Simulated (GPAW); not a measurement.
# Geometry or basis: what sets the conductance of a Ru chain with two Si atoms in line

Aim: the conductance of a Ru chain with two Si atoms in line after relaxation, and whether geometry, basis or functional moves it most.

Method: GPAW LCAO, PAW setups; relaxation of the junction within the symmetry of its start, lead ends held, in the first sound run; inputs show where later runs differ, in GPAW 26.7.0.

**1. Starting point**

The cell holds 18 atoms: 16 Ru and 2 Si. Cell: a = 9.000 Å, b = 9.000 Å, c = 40.346 Å, α = 90.0°, β = 90.0°, γ = 90.0°. Regions: left lead, 8 atoms (8 Ru); channel, 2 atoms (2 Si); right lead, 8 atoms (8 Ru). Vacuum lies along a and b. The structure is stacked along c, and the current runs across the ab planes.

**2. Relaxation**

Transmission follows bond lengths closely, so the atoms between the held lead ends are relaxed first, within whatever symmetry the start has.

run.py

```python
import json
from ase import Atoms
from ase.constraints import FixAtoms
from ase.optimize import BFGS
from gpaw import GPAW, FermiDirac

device = Atoms(
    ['Ru', 'Ru', 'Ru', 'Ru', 'Ru', 'Ru', 'Ru', 'Ru', 'Si', 'Si', 'Ru', 'Ru', 'Ru', 'Ru', 'Ru', 'Ru', 'Ru', 'Ru'],
    positions=[
        [4.50000, 4.50000, 1.12500],
        [4.50000, 4.50000, 3.37500],
        [4.50000, 4.50000, 5.62500],
        [4.50000, 4.50000, 7.87500],
        [4.50000, 4.50000, 10.12500],
        [4.50000, 4.50000, 12.37500],
        [4.50000, 4.50000, 14.62500],
        [4.50000, 4.50000, 16.87500],
        [4.50000, 4.50000, 19.07300],
        [4.50000, 4.50000, 21.27300],
        [4.50000, 4.50000, 23.47100],
        [4.50000, 4.50000, 25.72100],
        [4.50000, 4.50000, 27.97100],
        [4.50000, 4.50000, 30.22100],
        [4.50000, 4.50000, 32.47100],
        [4.50000, 4.50000, 34.72100],
        [4.50000, 4.50000, 36.97100],
        [4.50000, 4.50000, 39.22100]],
    cell=[[9.0, 0.0, 0.0], [0.0, 9.0, 0.0], [0.0, 0.0, 40.346]],
    pbc=True)

device.set_constraint(FixAtoms([0, 1, 2, 3, 4, 5, 6, 11, 12, 13, 14, 15, 16, 17]))
device.calc = GPAW(mode='lcao', basis='dzp', xc='PBE', h=0.18,
                   kpts={'size': (1, 1, 2), 'gamma': True},
                   symmetry={'tolerance': 1e-3, 'extra_ids': [1, 1, 1, 1, 1, 1, 1, 0, 0, 0, 0, 1, 1, 1, 1, 1, 1, 1]},
                   occupations=FermiDirac(0.1), maxiter=250,
                   mixer=dict(beta=0.1, nmaxold=8, weight=100.0),
                   convergence=dict(density=0.0001), txt='relax.txt')
path = []
opt = BFGS(device, maxstep=0.15)
opt.attach(lambda: path.append((device.get_potential_energy(), device.positions.tolist(), device.get_forces().tolist())))
relaxed = bool(opt.run(fmax=0.05, steps=50))
json.dump(dict(relaxed=relaxed, path=path, positions=device.positions.tolist(), moments=device.get_magnetic_moments().tolist(),
               forces=device.get_forces(apply_constraint=False).tolist()), open('result.json', 'w'))
```

Command:

```
$ OMP_NUM_THREADS=1 OPENBLAS_NUM_THREADS=1 python run.py
```

What it wrote:

```text
Step          Energy          fmax
BFGS:    0      -81.018504        1.620282
BFGS:    1      -81.085722        1.098751
BFGS:    2      -81.140767        0.244099
BFGS:    3      -81.142343        0.154888
BFGS:    4      -81.143098        0.041610
```

The job ended after 14 min (1 thread of Arm Neoverse V2, shared host; peak memory 2.1 GiB).

Relaxation path:

| step | energy less that of the first step (eV) | largest force (eV/Å) |
| --- | --- | --- |
| 1 | 0.0000 | 1.6203 |
| 2 | -0.0714 | 1.0988 |
| 3 | -0.1355 | 0.2441 |
| 4 | -0.1376 | 0.1549 |
| 5 | -0.1390 | 0.0416 |

The atoms that moved most (Å):

| atom | dx | dy | dz | length |
| --- | --- | --- | --- | --- |
| Ru8 | 0.000 | 0.000 | -0.076 | 0.076 |
| Ru11 | 0.000 | 0.000 | 0.076 | 0.076 |

The relaxation lowered the energy of the cell by 0.139 eV (energies extrapolated to zero smearing; the optimiser's log prints free energies). The largest force left on a free atom is 0.042 eV/Å.

**3. GPAW, dzp**

The script solves lead and junction separately, takes H and S in the orbital basis, and joins semi-infinite leads through their self-energies; the dzp basis is the working standard.

This step: GPAW LCAO, PAW setups; Landauer transmission from Green's functions with principal layers (ASE), zero bias (GPAW 26.7.0).

run.py

```python
import json
import numpy as np
from ase import Atoms
from ase.transport.calculators import TransportCalculator
from gpaw import GPAW, FermiDirac
from gpaw.lcao.tools import get_lcao_hamiltonian
from scipy.linalg import eigh

# The junction with lead layers at both ends, along the third cell vector
device = Atoms(
    ['Ru', 'Ru', 'Ru', 'Ru', 'Ru', 'Ru', 'Ru', 'Ru', 'Si', 'Si', 'Ru', 'Ru', 'Ru', 'Ru', 'Ru', 'Ru', 'Ru', 'Ru'],
    positions=[
        [4.50000, 4.50000, 1.12500],
        [4.50000, 4.50000, 3.37500],
        [4.50000, 4.50000, 5.62500],
        [4.50000, 4.50000, 7.87500],
        [4.50000, 4.50000, 10.12500],
        [4.50000, 4.50000, 12.37500],
        [4.50000, 4.50000, 14.62500],
        [4.50000, 4.50000, 16.79875],
        [4.50000, 4.50000, 19.07766],
        [4.50000, 4.50000, 21.26834],
        [4.50000, 4.50000, 23.54725],
        [4.50000, 4.50000, 25.72100],
        [4.50000, 4.50000, 27.97100],
        [4.50000, 4.50000, 30.22100],
        [4.50000, 4.50000, 32.47100],
        [4.50000, 4.50000, 34.72100],
        [4.50000, 4.50000, 36.97100],
        [4.50000, 4.50000, 39.22100]],
    cell=[[9.0, 0.0, 0.0], [0.0, 9.0, 0.0], [0.0, 0.0, 40.346]],
    pbc=True)

# One principal layer of the lead: the first 5 atoms of the device
lead = Atoms(
    ['Ru', 'Ru', 'Ru', 'Ru', 'Ru'],
    positions=[
        [4.50000, 4.50000, 1.12500],
        [4.50000, 4.50000, 3.37500],
        [4.50000, 4.50000, 5.62500],
        [4.50000, 4.50000, 7.87500],
        [4.50000, 4.50000, 10.12500]],
    cell=[[9.0, 0.0, 0.0], [0.0, 9.0, 0.0], [0.0, 0.0, 11.25]],
    pbc=True)

settings = dict(mode='lcao', basis='dzp', xc='PBE', h=0.2,
                occupations=FermiDirac(0.1), maxiter=250,
                mixer=dict(beta=0.1, nmaxold=8, weight=100.0),
                convergence=dict(density=0.0001))
energies = np.arange(-2, 2 + 1e-9, 0.025)
eta = 0.0001
n1, n2 = 1, 1
# k and -k transmit alike, so half of the mesh across the current serves
mesh = [(i, j) for i in range(n1) for j in range(n2) if (i, j) <= (-i % n1, -j % n2)]
weights = np.array([1 if (i, j) == (-i % n1, -j % n2) else 2 for i, j in mesh]) / (n1 * n2)

# [... helper functions left out ...]
fermi_lead = ground_state(lead, (1, 1, 10), 'lead.txt')
fermi_device = ground_state(device, (1, 1, 2), 'device.txt')
# [... loop over the mesh left out, but for ...]
        # Shift the lead onto the potential of the device's first layer
        shift = ((H[:, 0, 0] - H0[:, 0, 0]) / S0[0, 0]).real.mean()
# [...]
kT = 8.617333e-5 * 300
bias = [0.1, 0.2, 0.5, 1.0, 1.5, 2.0]
# [... integrals and printing left out ...]
```

What it wrote:

```text
basis functions: device 490, principal layer 145
Fermi level: lead -3.4328 eV, device -3.4770 eV; lead shifted by 0.0053 eV
largest coupling past the next layer 2.00e-05 eV, largest misfit of the first layer 0.038 eV
  E-E_F (eV)   T (one spin)  [channel counts left out]
    -2.000    1.0125e+00
    -1.975    1.0152e+00
    -1.950    1.0178e+00
    -1.925    1.0202e+00
    -1.900    1.0225e+00
    -1.875    1.0246e+00
    -1.850    1.0265e+00
    -1.825    1.0282e+00
    -1.800    1.0296e+00
    -1.775    1.0308e+00
    -1.750    1.0315e+00
    -1.725    1.0319e+00
    -1.700    1.0317e+00
    -1.675    1.0311e+00
    -1.650    1.0298e+00
    -1.625    1.0277e+00
[...]
1.825    1.6363e+00
     1.850    1.6007e+00
     1.875    1.5606e+00
     1.900    1.5152e+00
     1.925    1.4633e+00
     1.950    1.4037e+00
     1.975    1.3348e+00
     2.000    1.2544e+00
conductance at 300 K: 2.504 G0 a cell; thermopower 0.995 uV/K
current from the zero-bias T(E) at 0.1 V: 19.397 uA
current from the zero-bias T(E) at 0.2 V: 38.77 uA
current from the zero-bias T(E) at 0.5 V: 96.477 uA
current from the zero-bias T(E) at 1.0 V: 189.26 uA
current from the zero-bias T(E) at 1.5 V: 272.64 uA
current from the zero-bias T(E) at 2.0 V: 341.58 uA
```

It took 4.8 min on 1 thread; peak memory 1.5 GiB.

Numbers from this step:

- conductance: 2.504 G₀
- largest coupling past the next principal layer: 2.00e-5 eV
- largest misfit of the first principal layer: 0.03783 eV
- shift that aligns the lead: 0.005306 eV
- basis functions of the junction: 490
- basis functions of a principal layer: 145
- transmission at the Fermi level (one spin): 2.505

One spin. Transmission, zone mean against energy, zero at the Fermi level:

| energy (eV) | transmission, zone mean |
| --- | --- |
| -2.000 | 1.01 |
| -1.800 | 1.03 |
| -1.600 | 1.02 |
| -1.400 | 0.945 |
| -1.200 | 0.707 |
| -1.000 | 1.10 |
| -0.800 | 1.64 |
| -0.600 | 2.16 |
| -0.400 | 2.46 |
| -0.200 | 2.54 |
| -0.175 | 2.54 |
| 0.000 | 2.51 |
| 0.200 | 2.42 |
| 0.400 | 2.32 |
| 0.600 | 2.23 |
| 0.800 | 2.15 |
| 1.000 | 2.09 |
| 1.200 | 2.03 |
| 1.400 | 1.97 |
| 1.600 | 1.86 |
| 1.800 | 1.67 |
| 2.000 | 1.25 |

Not self-consistent under bias; the bias window is split evenly. Table of current through one cell, from the zero-bias transmission by bias:

| bias (V) | current through one cell, from the zero-bias transmission (μA) |
| --- | --- |
| 0.100 | 19.4 |
| 0.200 | 38.8 |
| 0.500 | 96.5 |
| 1.000 | 189 |
| 1.500 | 273 |
| 2.000 | 342 |

Transmission of the three most open eigenchannels against energy, zero at the Fermi level:

| energy (eV) | channel 1 | channel 2 | channel 3 |
| --- | --- | --- | --- |
| -2.000 | 0.995 | 0.00873 | 0.00873 |
| -1.800 | 0.997 | 0.0163 | 0.0163 |
| -1.600 | 0.960 | 0.0326 | 0.0326 |
| -1.400 | 0.807 | 0.0691 | 0.0691 |
| -1.200 | 0.404 | 0.151 | 0.151 |
| -1.000 | 0.464 | 0.318 | 0.318 |
| -0.800 | 0.576 | 0.576 | 0.490 |
| -0.600 | 0.826 | 0.826 | 0.511 |
| -0.400 | 0.965 | 0.965 | 0.530 |
| -0.200 | 0.999 | 0.999 | 0.544 |
| 0.000 | 0.980 | 0.980 | 0.545 |
| 0.200 | 0.948 | 0.948 | 0.521 |
| 0.400 | 0.919 | 0.919 | 0.479 |
| 0.600 | 0.896 | 0.896 | 0.434 |
| 0.800 | 0.877 | 0.877 | 0.398 |
| 1.000 | 0.861 | 0.861 | 0.371 |
| 1.200 | 0.843 | 0.843 | 0.349 |
| 1.400 | 0.819 | 0.819 | 0.329 |
| 1.600 | 0.777 | 0.777 | 0.302 |
| 1.800 | 0.691 | 0.691 | 0.286 |
| 2.000 | 0.478 | 0.478 | 0.298 |

Couplings past the next layer reach 2.0e-5 eV, small enough to drop; the matrix elements of the cell's first layer differ from the bulk lead's by up to 0.038 eV. That layer keeps its own values in the calculation, and only beyond it is the lead taken as perfect. The Fermi levels of lead and junction count from different zeros of potential, one for each periodic cell; with both set to zero, the small remaining shift is what aligns them. By hand: G = 2.504 × 77.48 μS = 194 μS, a resistance of 5.15 kΩ; at 0.1 V a linear junction would pass 19.4 μA, and the integral over the bias window gives 19.4 μA.

**4. GPAW, szp: basis = "szp(dzp)"**

One radial function a shell plus polarisation makes the matrices smaller; the question is what that costs.

run.py, as its differences from that of step 3:

```diff
@@ -45,3 +45,3 @@
 
-settings = dict(mode='lcao', basis='dzp', xc='PBE', h=0.2,
+settings = dict(mode='lcao', basis='szp(dzp)', xc='PBE', h=0.2,
                 occupations=FermiDirac(0.1), maxiter=250,
```

What it wrote:

```text
basis functions: device 274, principal layer 80
Fermi level: lead -3.4678 eV, device -3.5502 eV; lead shifted by 0.0082 eV
largest coupling past the next layer 2.01e-05 eV, largest misfit of the first layer 0.041 eV
  E-E_F (eV)   T (one spin)  [channel counts left out]
    -2.000    1.0060e+00
    -1.975    1.0089e+00
    -1.950    1.0118e+00
    -1.925    1.0145e+00
    -1.900    1.0171e+00
    -1.875    1.0196e+00
    -1.850    1.0219e+00
    -1.825    1.0240e+00
    -1.800    1.0259e+00
    -1.775    1.0276e+00
    -1.750    1.0290e+00
    -1.725    1.0302e+00
    -1.700    1.0310e+00
    -1.675    1.0314e+00
    -1.650    1.0314e+00
    -1.625    1.0310e+00
[...]
1.825    1.3675e+00
     1.850    1.3100e+00
     1.875    1.2457e+00
     1.900    1.1736e+00
     1.925    1.0924e+00
     1.950    1.0007e+00
     1.975    8.9652e-01
     2.000    7.7747e-01
conductance at 300 K: 2.5199 G0 a cell; thermopower 0.8122 uV/K
current from the zero-bias T(E) at 0.1 V: 19.519 uA
current from the zero-bias T(E) at 0.2 V: 39.005 uA
current from the zero-bias T(E) at 0.5 V: 96.936 uA
current from the zero-bias T(E) at 1.0 V: 189.43 uA
current from the zero-bias T(E) at 1.5 V: 271.48 uA
current from the zero-bias T(E) at 2.0 V: 338.38 uA
```

Elapsed: 2.7 min, on 1 thread; peak memory 1.5 GiB.

Numbers from this step:

```yaml
conductance: 2.520 G₀
largest_coupling_past_the_next_principal_layer: 2.01e-5 eV
largest_misfit_of_the_first_principal_layer: 0.04146 eV
shift_that_aligns_the_lead: 0.008178 eV
basis_functions_of_the_junction: 274
basis_functions_of_a_principal_layer: 80
transmission_at_the_fermi_level_one_spin: 2.522
```

One spin. The transmission, zone mean by energy, zero at the Fermi level:

| energy (eV) | transmission, zone mean |
| --- | --- |
| -2.000 | 1.01 |
| -1.900 | 1.02 |
| -1.800 | 1.03 |
| -1.700 | 1.03 |
| -1.600 | 1.03 |
| -1.500 | 1.02 |
| -1.400 | 0.997 |
| -1.300 | 0.952 |
| -1.200 | 0.849 |
| -1.100 | 0.806 |
| -1.000 | 0.996 |
| -0.900 | 1.26 |
| -0.800 | 1.55 |
| -0.700 | 1.83 |
| -0.600 | 2.09 |
| -0.500 | 2.29 |
| -0.400 | 2.43 |
| -0.300 | 2.50 |
| -0.200 | 2.54 |
| -0.150 | 2.54 |
| -0.100 | 2.54 |
| 0.000 | 2.52 |
| 0.100 | 2.49 |
| 0.200 | 2.44 |
| 0.300 | 2.39 |
| 0.400 | 2.33 |
| 0.500 | 2.28 |
| 0.600 | 2.23 |
| 0.700 | 2.19 |
| 0.800 | 2.15 |
| 0.900 | 2.11 |
| 1.000 | 2.07 |
| 1.100 | 2.02 |
| 1.200 | 1.98 |
| 1.300 | 1.93 |
| 1.400 | 1.88 |
| 1.500 | 1.81 |
| 1.600 | 1.70 |
| 1.700 | 1.58 |
| 1.800 | 1.42 |
| 1.900 | 1.17 |
| 2.000 | 0.777 |

Not self-consistent under bias; the bias window is split evenly. The current through one cell, from the zero-bias transmission by bias:

| bias (V) | current through one cell, from the zero-bias transmission (μA) |
| --- | --- |
| 0.100 | 19.5 |
| 0.200 | 39.0 |
| 0.500 | 96.9 |
| 1.000 | 189 |
| 1.500 | 271 |
| 2.000 | 338 |

The transmission of the three most open eigenchannels by energy, zero at the Fermi level:

| energy (eV) | channel 1 | channel 2 | channel 3 |
| --- | --- | --- | --- |
| -2.000 | 0.992 | 0.00713 | 0.00713 |
| -1.900 | 0.998 | 0.00977 | 0.00977 |
| -1.800 | 0.999 | 0.0136 | 0.0136 |
| -1.700 | 0.992 | 0.0193 | 0.0193 |
| -1.600 | 0.975 | 0.0278 | 0.0278 |
| -1.500 | 0.939 | 0.0405 | 0.0405 |
| -1.400 | 0.878 | 0.0598 | 0.0598 |
| -1.300 | 0.774 | 0.0890 | 0.0890 |
| -1.200 | 0.583 | 0.133 | 0.133 |
| -1.100 | 0.411 | 0.197 | 0.197 |
| -1.000 | 0.421 | 0.288 | 0.288 |
| -0.900 | 0.451 | 0.404 | 0.404 |
| -0.800 | 0.540 | 0.540 | 0.467 |
| -0.700 | 0.678 | 0.678 | 0.478 |
| -0.600 | 0.800 | 0.800 | 0.492 |
| -0.500 | 0.892 | 0.892 | 0.507 |
| -0.400 | 0.953 | 0.953 | 0.520 |
| -0.300 | 0.986 | 0.986 | 0.532 |
| -0.200 | 0.998 | 0.998 | 0.542 |
| -0.100 | 0.996 | 0.996 | 0.549 |
| 0.000 | 0.985 | 0.985 | 0.551 |
| 0.100 | 0.970 | 0.970 | 0.545 |
| 0.200 | 0.954 | 0.954 | 0.530 |
| 0.300 | 0.939 | 0.939 | 0.508 |
| 0.400 | 0.924 | 0.924 | 0.483 |
| 0.500 | 0.911 | 0.911 | 0.458 |
| 0.600 | 0.899 | 0.899 | 0.435 |
| 0.700 | 0.887 | 0.887 | 0.415 |
| 0.800 | 0.875 | 0.875 | 0.398 |
| 0.900 | 0.862 | 0.862 | 0.383 |
| 1.000 | 0.848 | 0.848 | 0.369 |
| 1.100 | 0.834 | 0.834 | 0.355 |
| 1.200 | 0.818 | 0.818 | 0.340 |
| 1.300 | 0.801 | 0.801 | 0.328 |
| 1.400 | 0.781 | 0.781 | 0.318 |
| 1.500 | 0.754 | 0.754 | 0.304 |
| 1.600 | 0.716 | 0.716 | 0.272 |
| 1.700 | 0.661 | 0.661 | 0.257 |
| 1.800 | 0.579 | 0.579 | 0.261 |
| 1.900 | 0.454 | 0.454 | 0.266 |
| 2.000 | 0.272 | 0.252 | 0.252 |

The conductance, 2.52 G₀, lies 0.6 % above that of the dzp run.

**5. GPAW, sz: basis = "sz(dzp)"**

One function for each valence shell of the setup, as for a first survey of a large system.

run.py, as its differences from that of step 4:

```diff
@@ -45,3 +45,3 @@
 
-settings = dict(mode='lcao', basis='szp(dzp)', xc='PBE', h=0.2,
+settings = dict(mode='lcao', basis='sz(dzp)', xc='PBE', h=0.2,
                 occupations=FermiDirac(0.1), maxiter=250,
```

What it wrote:

```text
basis functions: device 216, principal layer 65
Fermi level: lead -3.5085 eV, device -3.5893 eV; lead shifted by 0.0050 eV
largest coupling past the next layer 2.00e-05 eV, largest misfit of the first layer 0.032 eV
  E-E_F (eV)   T (one spin)  [channel counts left out]
    -2.000    1.0232e+00
    -1.975    1.0233e+00
    -1.950    1.0231e+00
[...]
1.975    9.5796e-01
     2.000    7.5879e-01
conductance at 300 K: 2.4679 G0 a cell; thermopower 0.5842 uV/K
current from the zero-bias T(E) at 0.1 V: 19.118 uA
current from the zero-bias T(E) at 0.2 V: 38.215 uA
current from the zero-bias T(E) at 0.5 V: 95.192 uA
current from the zero-bias T(E) at 1.0 V: 188.12 uA
current from the zero-bias T(E) at 1.5 V: 276.21 uA
current from the zero-bias T(E) at 2.0 V: 354.01 uA
```

Wall time 2.1 min (1 thread); peak memory 1.4 GiB.

This step gave:

```
conductance                                    : 2.468 G₀
largest coupling past the next principal layer : 2.00e-5 eV
largest misfit of the first principal layer    : 0.03192 eV
shift that aligns the lead                     : 0.005029 eV
basis functions of the junction                : 216
basis functions of a principal layer           : 65
transmission at the Fermi level (one spin)     : 2.469
```

The conductance, 2.47 G₀, lies 1.4 % below that of the dzp run.

**6. LDA in the dzp basis: xc = "LDA"**

Back in the dzp basis, the functional changes from PBE to LDA, to set the spread between functionals beside that between bases.

run.py, as its differences from that of step 5:

```diff
@@ -45,3 +45,3 @@
 
-settings = dict(mode='lcao', basis='sz(dzp)', xc='PBE', h=0.2,
+settings = dict(mode='lcao', basis='dzp', xc='LDA', h=0.2,
                 occupations=FermiDirac(0.1), maxiter=250,
```

What it wrote:

```text
basis functions: device 490, principal layer 145
Fermi level: lead -3.7366 eV, device -3.7662 eV; lead shifted by 0.0036 eV
largest coupling past the next layer 2.03e-05 eV, largest misfit of the first layer 0.034 eV
  E-E_F (eV)   T (one spin)  [channel counts left out]
    -2.000    1.0129e+00
    -1.975    1.0152e+00
    -1.950    1.0174e+00
[...]
1.975    1.4498e+00
     2.000    1.3814e+00
conductance at 300 K: 2.5154 G0 a cell; thermopower 0.9593 uV/K
current from the zero-bias T(E) at 0.1 V: 19.485 uA
current from the zero-bias T(E) at 0.2 V: 38.944 uA
current from the zero-bias T(E) at 0.5 V: 96.878 uA
current from the zero-bias T(E) at 1.0 V: 189.76 uA
current from the zero-bias T(E) at 1.5 V: 272.52 uA
current from the zero-bias T(E) at 2.0 V: 340.76 uA
```

Elapsed: 4.7 min, on 1 thread; peak memory 1.5 GiB.

Numbers from this step:

```
conductance                                    : 2.515 G₀
largest coupling past the next principal layer : 2.03e-5 eV
largest misfit of the first principal layer    : 0.03405 eV
shift that aligns the lead                     : 0.003585 eV
basis functions of the junction                : 490
basis functions of a principal layer           : 145
transmission at the Fermi level (one spin)     : 2.517
```

The conductance, 2.52 G₀, lies 0.5 % above that of the dzp run.

[end of part 1 of 2]

[Logs are printed without paths, hosts, clocks, repeated set-up lines and the standing remarks that a program may print on its own settings, such as how far it seeks lower states.]

[Hosts, paths, dates, database ids (printed as entryN), source tags and the programs' standing remarks are cut or masked in the printed files.]
